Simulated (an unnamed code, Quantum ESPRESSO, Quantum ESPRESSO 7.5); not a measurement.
# 1T-MgBr2, layer by layer

Wanted: polarisability and band edges of 1T-MgBr2, layer by layer.

Calculated with Quantum ESPRESSO 7.5; plane-wave DFT, LDA, GBRV ultrasoft pseudopotentials (geometry by the unnamed code with PAW datasets; geometry under PBE and PBE-D3(BJ)).

### Step 1. The starting structure

The cell holds 3 atoms: 2 Br and 1 Mg. Cell: a = 3.880 Å, b = 3.880 Å, c = 19.476 Å, α = 90.0°, β = 90.0°, γ = 120.0°. It derives from MgBr2. Vacuum lies along c.

### Step 2. Geometry from the unnamed code, 1 layer

The geometry comes first, from a plane-wave PAW code, so that the later runs on this slab share one structure.

The input, input.yaml:

```yaml
crystal:
  lattice:
    - [3.88, 0.0, 0.0]
    - [-1.94, 3.3601785667, 0.0]
    - [0.0, 0.0, 19.476212363]
  atoms:
    - { symbol: Br, position: [0.6666666667, 0.3333333333, 0.4364298274] }
    - { symbol: Mg, position: [0.0, 0.0, 0.5] }
    - { symbol: Br, position: [0.3333333333, 0.6666666667, 0.5635701726] }
kpoints:
  mp_grid: { grid: [6, 6, 1] }
hamiltonian:
  xc: pbe
scf:
  occupations: { method: fermi_dirac, width: 0.05 }
  convergence: { dr2_threshold: 1.0e-08 }
efield:
  axis: 3
  dipole_correction: true
  ramp_position: 0.97
  ramp_width: 0.04
relax:
  f_tol: 0.01
  cell: { fix: [c, alpha, beta] }
output:
  write_potential: true
  write_density: true
  volumetric_format: npy
```

The run is started by

```sh
dft run input.yaml --threads 4 --pin off --max-ram 8192MiB --backend cpu --events-out ev --progress --plain --runs-dir out
```

Numbers of over 12 decimals in the logs are rounded to 6 here.

What it wrote:

```text
Warning: relax.cell: scf.convergence.dr2_threshold = 1e-8 eV is looser than the 3e-10 eV advised for a relaxation that steers and ends on the stress (1e-10 eV for each atom of the cell: 3). What an SCF threshold leaves in a stress goes as its square root, and in the free energy as the threshold itself, and one threshold admits the most on a small cell: [figures from the program's tests cut] Set scf.convergence.dr2_threshold to 3e-10 eV or tighter. The threshold is an SCF's pass mark: one that does not reach it within its budget of iterations ends unconverged, or closes short of it on a stop that the run arms, and scf.convergence.dr2_threshold's page says what that costs each kind of run
Engine: dft, aarch64-unknown-linux-gnu
Pseudopotentials: kind: paw
Pseudopotential: Br, paw, valence charge 7, recommended cutoff 420 eV (normal), Br.paw
Pseudopotential: Mg, paw, valence charge 10, recommended cutoff 420 eV (normal), Mg.paw
Functional definition: PBE
  parameter kappa = 0.804
  parameter beta = 0.066725
  exchange = pbe_x(kappa = kappa, mu = beta*pi^2/3)
  correlation = pbe_c(beta = beta)
Crystal: 3 atoms, lattice volume = 253.921 Å³
Basis set: ecut = 420 eV, 4985 PW (Γ), exchange–correlation on 54×54×270 points (8 copies of the dense FFT grid, shifted against one another)
Bands: 16, of which v1, the nominal top of the filled ones, is band 12 counted from 1 (11 counted from 0)
Symmetry: 6 space group operations
k-points: 7 of 36 (time reversal used)
Non-local potential: Br, projectors of the file, l = 0: 2, l = 1: 2, l = 2: 2
Non-local potential: Mg, projectors of the file, l = 0: 3, l = 1: 2, l = 2: 1
PAW form: soft (Blöchl's): semilocal exchange-correlation on the pseudo side does not see the compensation charge
PAW one-centre angular grid: Br, 110 points (default); XC on 64 Gauss nodes
PAW one-centre angular grid: Mg, 110 points (default); XC on 64 Gauss nodes
Initial density: superposition of atomic densities (neutral atoms: chi_scale 0, normalization atom), corrected by the library's trained network
Initial wavefunctions: pseudopotential atomic-orbital guess
Functional: x = pbe(κ = 0.804, μ = 0.219515), c = pbe(β = 0.066725)
SCF iter   1: F=—  HF=-7494.210133 eV  |F-HF|=—  |Δ(HF+E_count)|=         —  Δρ=3.31e-4  dr2=3.51e-4  ethr=1.77e-3  p=-0.000 e·Å  D=-7.63e-6 V/Å  ΔV_dip=0.00 eV  dr2_dipole=1.15e-8  V_vac-E_F(+/−)=4.63/4.63 eV  ⟨swp⟩=11.4  Hψ=905  notcnv=0
efield: sawtooth ramp at fractional position 0.9700 (set: `efield.ramp_position`, or a place that a band, a saddle search or an elastic batch's reference lends), width 0.0400; the density the first Hamiltonian is built on has a dipole p = -0.000 e·Å; the dipole correction subtracts the counter field D = -7.63e-6 V/Å, which shifts the + side's vacuum level by +0.00 eV against the − side's; the planar-averaged density in the ramp window peaks in size at 1.7e-6 e/Å³
preconditioner: auto → none  [insulator: Δε(μ)=5.000 eV  Ē_g=11.991 eV  σ=0.050 eV  W_gap=1.00  n_scr=10 (ndim 8)  ℏωp=9.3 eV  f_vac=0.683  D(μ)=0.00/eV (n_scr^D=0)  ε∞_Penn≈1.6]
SCF iter   2: F=—  HF=-7494.211015 eV  |F-HF|=—  |Δ(HF+E_count)|=   8.82e-4  Δρ=2.40e-4  dr2=3.74e-4  ethr=1.46e-6  p=0.000 e·Å  D=5.65e-5 V/Å  ΔV_dip=-0.00 eV  dr2_dipole=4.08e-8  V_vac-E_F(+/−)=4.65/4.65 eV  ⟨swp⟩=3.6  Hψ=340  notcnv=0
SCF iter   3: F=—  HF=-7494.211031 eV  |F-HF|=—  |Δ(HF+E_count)|=   1.68e-5  Δρ=1.11e-4  dr2=2.19e-5  ethr=1.46e-6  p=-0.000 e·Å  D=-2.17e-5 V/Å  ΔV_dip=0.00 eV  dr2_dipole=4.04e-9  V_vac-E_F(+/−)=4.64/4.63 eV  ⟨swp⟩=2.0  Hψ=166  notcnv=0
SCF iter   4: F=—  HF=-7494.211171 eV  |F-HF|=—  |Δ(HF+E_count)|=   1.40e-4  Δρ=2.68e-5  dr2=2.64e-6  ethr=9.11e-8  p=0.000 e·Å  D=5.22e-5 V/Å  ΔV_dip=-0.00 eV  dr2_dipole=3.05e-8  V_vac-E_F(+/−)=4.63/4.63 eV  ⟨swp⟩=3.3  Hψ=268  notcnv=0
SCF iter   5: F=—  HF=-7494.211213 eV  |F-HF|=—  |Δ(HF+E_count)|=   4.12e-5  Δρ=9.82e-6  dr2=8.33e-7  ethr=1.10e-8  p=-0.000 e·Å  D=-1.01e-4 V/Å  ΔV_dip=0.00 eV  dr2_dipole=1.09e-7  V_vac-E_F(+/−)=4.63/4.63 eV  ⟨swp⟩=2.0  Hψ=154  notcnv=0
SCF iter   6: F=—  HF=-7494.211213 eV  |F-HF|=—  |Δ(HF+E_count)|=   7.65e-7  Δρ=5.59e-6  dr2=3.04e-7  ethr=3.47e-9  p=0.000 e·Å  D=5.82e-5 V/Å  ΔV_dip=-0.00 eV  dr2_dipole=3.78e-8  V_vac-E_F(+/−)=4.63/4.63 eV  ⟨swp⟩=2.1  Hψ=152  notcnv=0
SCF iter   7: F=—  HF=-7494.211213 eV  |F-HF|=—  |Δ(HF+E_count)|=   1.12e-7  Δρ=1.79e-6  dr2=2.39e-8  ethr=1.27e-9  p=0.000 e·Å  D=1.08e-7 V/Å  ΔV_dip=-0.00 eV  dr2_dipole=2.28e-13  V_vac-E_F(+/−)=4.63/4.63 eV  ⟨swp⟩=2.0  Hψ=146  notcnv=0
SCF iter   8: F=-7494.211213 eV  HF=-7494.211213 eV  |F-HF|=8.90e-10  |Δ(HF+E_count)|=   5.40e-9  Δρ=4.17e-7  dr2=1.30e-9  ethr=4.17e-11  p=0.000 e·Å  D=4.50e-8 V/Å  ΔV_dip=-0.00 eV  dr2_dipole=6.82e-12  V_vac-E_F(+/−)=4.63/4.63 eV  ⟨swp⟩=10.1  Hψ=765  notcnv=0
SCF 1 converged in 8 iterations: F = -7494.211213 eV  dr2 = 1.30e-9
  greatest PAW one-centre occupation: 1.000 electrons in one spin orbital (limit 2), on the Mg atom at site 1 (counted from 0), in its partial waves of l = 0
relax step   1: F+E_penalty+E_count = -7494.21121347 eV  Δ(F+E_penalty+E_count) = +0.000e0 eV  max|allowed force component| = 1.876e0 eV/Å  Δτ_max = 0.0000 Å  P = +2.382 GPa  Ω = 253.921 Å³  fix = [c, alpha, beta]  reactions: c +2.931 GPa  (8 SCF iters, accepted)
Crystal: 3 atoms, lattice volume = 255.788 Å³
Basis set: ecut = 420 eV, 5069 PW (Γ), exchange–correlation on 54×54×270 points (8 copies of the dense FFT grid, shifted against one another)
Initial density: handed on by an earlier stage of this run
Initial wavefunctions: those handed on with the density
iter 1 solved again at ethr=2.92e-4 eV; its pass at ethr=3.10e-3 eV (dr2=7.00e-2 eV) is discarded
SCF iter   1: F=—  HF=-7494.673810 eV  |F-HF|=—  |Δ(HF+E_count)|=         —  Δρ=3.38e-3  dr2=6.10e-2  ethr=2.92e-4  p=0.000 e·Å  D=5.04e-8 V/Å  ΔV_dip=-0.00 eV  dr2_dipole=4.98e-12  V_vac-E_F(+/−)=4.86/4.86 eV  ⟨swp⟩=1.3  Hψ=854  notcnv=0
efield: sawtooth ramp at fractional position 0.9700 (set: `efield.ramp_position`, or a place that a band, a saddle search or an elastic batch's reference lends), width 0.0400; the density the first Hamiltonian is built on has a dipole p = 0.000 e·Å; the dipole correction subtracts the counter field D = 5.04e-8 V/Å, which shifts the + side's vacuum level by -0.00 eV against the − side's; the planar-averaged density in the ramp window peaks in size at 5.3e-7 e/Å³
[...]
SCF iter   5: F=—  HF=-7494.685379 eV  |F-HF|=—  |Δ(HF+E_count)|=   2.73e-5  Δρ=8.99e-6  dr2=2.03e-7  ethr=4.09e-8  p=-0.000 e·Å  D=-3.29e-6 V/Å  ΔV_dip=0.00 eV  dr2_dipole=1.05e-10  V_vac-E_F(+/−)=5.00/5.00 eV  ⟨swp⟩=2.0  Hψ=162  notcnv=0
SCF iter   6: F=-7494.685379 eV  HF=-7494.685379 eV  |F-HF|=1.36e-10  |Δ(HF+E_count)|=   3.76e-8  Δρ=1.10e-6  dr2=3.19e-9  ethr=4.17e-11  p=0.000 e·Å  D=3.92e-6 V/Å  ΔV_dip=-0.00 eV  dr2_dipole=2.22e-10  V_vac-E_F(+/−)=5.00/5.00 eV  ⟨swp⟩=9.0  Hψ=856  notcnv=0
SCF 3 converged in 6 iterations: F = -7494.685379 eV  dr2 = 3.19e-9
relax step   3: F+E_penalty+E_count = -7494.68537898 eV  Δ(F+E_penalty+E_count) = -2.811e-2 eV  max|allowed force component| = 6.703e-2 eV/Å  Δτ_max = 0.0622 Å  P = +0.080 GPa  Ω = 254.327 Å³  energy of the carried Pulay correction = -8.695e-6 eV  fix = [c, alpha, beta]  reactions: c +0.126 GPa  (6 SCF iters, accepted)
[...]
relax step   4: F+E_penalty+E_count = -7494.68616244 eV  Δ(F+E_penalty+E_count) = -7.835e-4 eV  max|allowed force component| = 3.174e-3 eV/Å  Δτ_max = 0.0118 Å  P = +0.008 GPa  Ω = 254.099 Å³  energy of the carried Pulay correction = -3.807e-6 eV  fix = [c, alpha, beta]  reactions: c +0.006 GPa  (6 SCF iters, accepted)
Initial wavefunctions: pseudopotential atomic-orbital guess (no wavefunctions were taken with the density)
iter 1 solved again at ethr=5.01e-6 eV; its pass at ethr=3.10e-3 eV (dr2=1.20e-3 eV) is discarded
SCF iter   1: F=—  HF=-7494.686121 eV  |F-HF|=—  |Δ(HF+E_count)|=         —  Δρ=3.32e-6  dr2=1.06e-8  ethr=5.01e-6  p=-0.000 e·Å  D=-1.37e-5 V/Å  ΔV_dip=0.00 eV  dr2_dipole=1.83e-9  V_vac-E_F(+/−)=5.00/5.00 eV  ⟨swp⟩=3.3  Hψ=1162  notcnv=0
efield: sawtooth ramp at fractional position 0.9700 (set: `efield.ramp_position`, or a place that a band, a saddle search or an elastic batch's reference lends), width 0.0400; the density the first Hamiltonian is built on has a dipole p = -0.000 e·Å; the dipole correction subtracts the counter field D = -1.37e-5 V/Å, which shifts the + side's vacuum level by +0.00 eV against the − side's; the planar-averaged density in the ramp window peaks in size at 5.4e-7 e/Å³
eigensolver tolerance schedule: the retry pair's looser diagonalisation over-reported the residual by 113519.06 of it (diagonalisation noise at an unbounded share of the residual, at the tolerance the schedule requests for it); recorded, not acted on — ethr = c·dr2/N_el stays at c = 1.0e-1
preconditioner: auto → none  [insulator: Δε(μ)=4.770 eV  Ē_g=11.502 eV  σ=0.050 eV  W_gap=1.00  n_scr=10 (ndim 8)  ℏωp=9.3 eV  f_vac=0.659  D(μ)=0.00/eV (n_scr^D=0)  ε∞_Penn≈1.7]
SCF iter   2: F=—  HF=-7494.686160 eV  |F-HF|=—  |Δ(HF+E_count)|=   3.94e-5  Δρ=1.78e-6  dr2=8.33e-9  ethr=4.17e-11  p=0.000 e·Å  D=1.19e-5 V/Å  ΔV_dip=-0.00 eV  dr2_dipole=2.10e-9  V_vac-E_F(+/−)=5.00/5.00 eV  ⟨swp⟩=12.6  Hψ=1142  notcnv=0
iter 3 met the thresholds in force, and the SCF goes on: an eigenvalue changes by 17.01 meV, over its tolerance of 3.16 meV (output.eigenvalues, Limitations)
SCF iter   3: F=-7494.686165 eV  HF=-7494.686161 eV  |F-HF|=3.94e-6  |Δ(HF+E_count)|=   6.26e-7  Δρ=1.36e-6  dr2=6.14e-10  ethr=3.47e-11  p=-0.000 e·Å  D=-2.11e-6 V/Å  ΔV_dip=0.00 eV  dr2_dipole=5.65e-12  V_vac-E_F(+/−)=5.00/5.00 eV  ⟨swp⟩=7.1  Hψ=682  notcnv=0
iter 4 met the thresholds in force, and the SCF goes on: an eigenvalue changes by 14.41 meV, over its tolerance of 3.16 meV (output.eigenvalues, Limitations)
SCF iter   4: F=-7494.686165 eV  HF=-7494.686162 eV  |F-HF|=2.88e-6  |Δ(HF+E_count)|=   1.07e-6  Δρ=1.06e-6  dr2=3.12e-10  ethr=2.56e-12  p=-0.000 e·Å  D=-1.20e-6 V/Å  ΔV_dip=0.00 eV  dr2_dipole=8.99e-13  V_vac-E_F(+/−)=5.00/5.00 eV  ⟨swp⟩=6.7  Hψ=633  notcnv=0
Mixer restart at iter 4: flushing history
SCF iter   5: F=-7494.686165 eV  HF=-7494.686165 eV  |F-HF|=3.73e-11  |Δ(HF+E_count)|=   2.88e-6  Δρ=9.97e-8  dr2=5.93e-11  ethr=1.30e-12  p=-0.000 e·Å  D=-2.33e-6 V/Å  ΔV_dip=0.00 eV  dr2_dipole=6.38e-12  V_vac-E_F(+/−)=5.00/5.00 eV  ⟨swp⟩=8.6  Hψ=769  notcnv=0
SCF 5 converged in 5 iterations: F = -7494.686165 eV  dr2 = 5.93e-11
relax step   5: F+E_penalty+E_count = -7494.68616453 eV  Δ(F+E_penalty+E_count) = -2.089e-6 eV  max|allowed force component| = 3.130e-3 eV/Å  Δτ_max = 0.0000 Å  P = +0.008 GPa  Ω = 254.099 Å³  fix = [c, alpha, beta]  reactions: c +0.006 GPa  stress off target by 8.88e-3 GPa on what of the cell is left free  SCF on the basis re-selected at this cell (its energy is not comparable with the rows above)  (5 SCF iters)
basis re-selected at this cell: Δ(F+E_penalty+E_count) = -2.089e-6 eV, ΔP = -0.000 GPa vs the last step (what re-selecting the basis moved, of the pressure what is left beyond the Pulay correction that the steps carried, after the strain that the cell walked since its last selection, with what the two solves' SCF thresholds leave and, on support functions, any second-order correction that the steps lacked; it is no m [...]
SCF converged after 5 iterations
an eigenvalue changed by more than its tolerance at an iteration that met the thresholds in force, so the SCF went on 2 times, its first undamped step at iteration 4: the last check found none over its tolerance
Free energy (F): -7494.686165 eV
Harris-Foulkes:  -7494.686165 eV  (|F-HF|=3.73e-11)
Internal energy: -7494.686165 eV  (E = F + TS)
E sigma→0 (E₀):  -7494.686165 eV
Fermi energy:    -1.883940 eV
Dipole field:    D = 0.000001 V/Å  (p = 0.000001 e·Å, saw-weighted, corrected)
Work function:   Φ+ = 5.0018 eV   Φ− = 5.0018 eV
Levels:          The Fermi level and band energies are counted from a zero that moves with the ramp; work functions are not
--- Per-component energies (eV) ---
  E_band       = -565.047121
  E_kinetic    = 343.275703
  E_local      = -9882.276962  (includes V_loc(G=0)·N_el)
  E_nonlocal   = 235.972658
  E_hartree    = 4517.763411
  E_xc         = -558.438833
  E_vxc        = -245.102506  (∫ρ·V_xc dr)
  E_paw        = -4786.288778  (= ΣΔE_a)
  E_vpaw       = -52.443225  (= ΣTr[D̂ρ^β])
  E_aug_tail   = -0.000007  (compensation charges beyond the density's cutoff)
  E_efield     = 0.000000  (sawtooth field / dipole correction)
  E_vefield    = -0.000003  (∫n·V_field dr)
  E_ewald      = 2635.306643
  E_smearing   = -0.000000  (= −TS)
  E_closure    = -0.000000  (closes the sum)
  Σ components = -7494.686165   (vs F -7494.686165, Δ=0.00e0)
--- Forces (eV/Å), atoms counted from 1 ---
  atom   1  Br     0.00000000    -0.00000000    -0.00313015
  atom   2  Mg    -0.00000000     0.00000000     0.00002948
  atom   3  Br     0.00000000     0.00000000     0.00310016
  max |Σ_I F_I| component: 5.11e-7 eV/Å
--- Stress (GPa, compression-positive) ---
        0.008883       0.000000       0.000000
        0.000000       0.008883      -0.000000
        0.000000      -0.000000       0.005889
  P = ⅓ Tr σ = 0.0079 GPa (0.079 kbar)
--- Band table (eV; the first three rows and the last of 7) ---
  k-point 0: bands = [... 8 lower, -4.6143, -4.6143, -4.2992, -4.2992, 0.4705, 1.7225, 2.8505, 2.8897]
  k-point 1: bands = [... 8 lower, -4.9596, -4.8403, -4.5720, -4.3772, 1.3092, 2.4745, 3.0611, 3.1832]
  k-point 2: bands = [... 8 lower, -5.5209, -5.1963, -4.6495, -4.5753, 1.5254, 2.4879, 3.4080, 4.0024]
  k-point 6: bands = [... 8 lower, -6.5167, -5.9042, -4.8509, -4.8508, 2.0571, 3.8881, 3.8881, 5.1635]
--- Relaxed structure (4 steps of the walk, 4 accepted, 1 SCFs on fresh bases) ---
  F+E_penalty+E_count = -7494.68616453 eV   max|allowed force component| = 3.130e-3 eV/Å   (the final SCF, on the basis selected at the relaxed cell)
  cell:  # Å, volume = 254.0986 Å³
    - [3.881357, 0, 0]
    - [-1.940678, 3.361354, 0]
    - [0, 0, 19.476212363]
  atoms:
    - { symbol: Br, position: [0.666667, 0.333333, 0.422623] }
    - { symbol: Mg, position: [0, 0, 0.500000] }
    - { symbol: Br, position: [0.333333, 0.666667, 0.577377] }
```

The job ended after 4 s (4 threads of Arm Neoverse V1, shared host; peak memory 0.45 GiB; 14 s of CPU time).

Relaxation path:

| step | energy less that of the first step (eV) | largest force component (eV/Å) | pressure (GPa) | volume (Å³) |
| --- | --- | --- | --- | --- |
| 1 | 0.0000 | 1.8762 | 2.38 | 253.92 |
| 2 | -0.4461 | 0.4153 | 0.46 | 255.79 |
| 3 | -0.4742 | 0.0670 | 0.08 | 254.33 |
| 4 | -0.4749 | 0.0032 | 0.01 | 254.10 |
| 5* | -0.4750 | 0.0031 | 0.01 | 254.10 |

Relaxation steps marked * repeat the geometry before them on a plane-wave basis chosen anew for their cell, so energy and pressure can jump there.

Forces are held to the 6 operations that the run works with; a distortion that breaks them can't arise in this run.

| cell as run | before | after | change |
| --- | --- | --- | --- |
| a (Å) | 3.880 | 3.881 | +0.0 % |
| b (Å) | 3.880 | 3.881 | +0.0 % |

The atoms that moved most (Å, along periodic axes as changes of fractional coordinates times the final cell, across vacuum about the mean position):

| atom | dx | dy | dz | length |
| --- | --- | --- | --- | --- |
| Br3 | 0.000 | 0.000 | 0.269 | 0.269 |
| Br1 | 0.000 | 0.000 | -0.269 | 0.269 |

Final coordinates:

```xyz
3
Lattice="3.8814 0.0000 0.0000 -1.9407 3.3614 0.0000 0.0000 0.0000 19.4762" Properties=species:S:1:pos:R:3
Br    1.9407    1.1205    8.2311
Mg    0.0000    0.0000    9.7381
Br    0.0000    2.2409   11.2451
```

Numbers from this step:

| Property | Result |
| --- | --- |
| free energy | -7494.6862 eV |
| Fermi energy | -1.884 eV |
| gap by band count | 4.770 eV |
| symmetry operations | 6 |
| dipole along the normal | 9.63e-7 e·Å |
| vacuum level at the upper face over a Fermi level inside the gap | 5.002 eV |
| vacuum level at the lower face over a Fermi level inside the gap | 5.002 eV |

(Part 1 of 7 ends here.)

[Logs are printed without paths, hosts, clocks, repeated set-up lines and the standing remarks that a program may print on its own settings, such as how far it seeks lower states.]

[Hosts, paths, dates, database ids (printed as entryN), source tags and the programs' standing remarks are cut or masked in the printed files.]

[Maps of the electrostatic potential energy from the unnamed code leave out the sawtooth potential of an applied field or a dipole correction, so their vacuum need not be flat; planar profiles and work functions include it.]
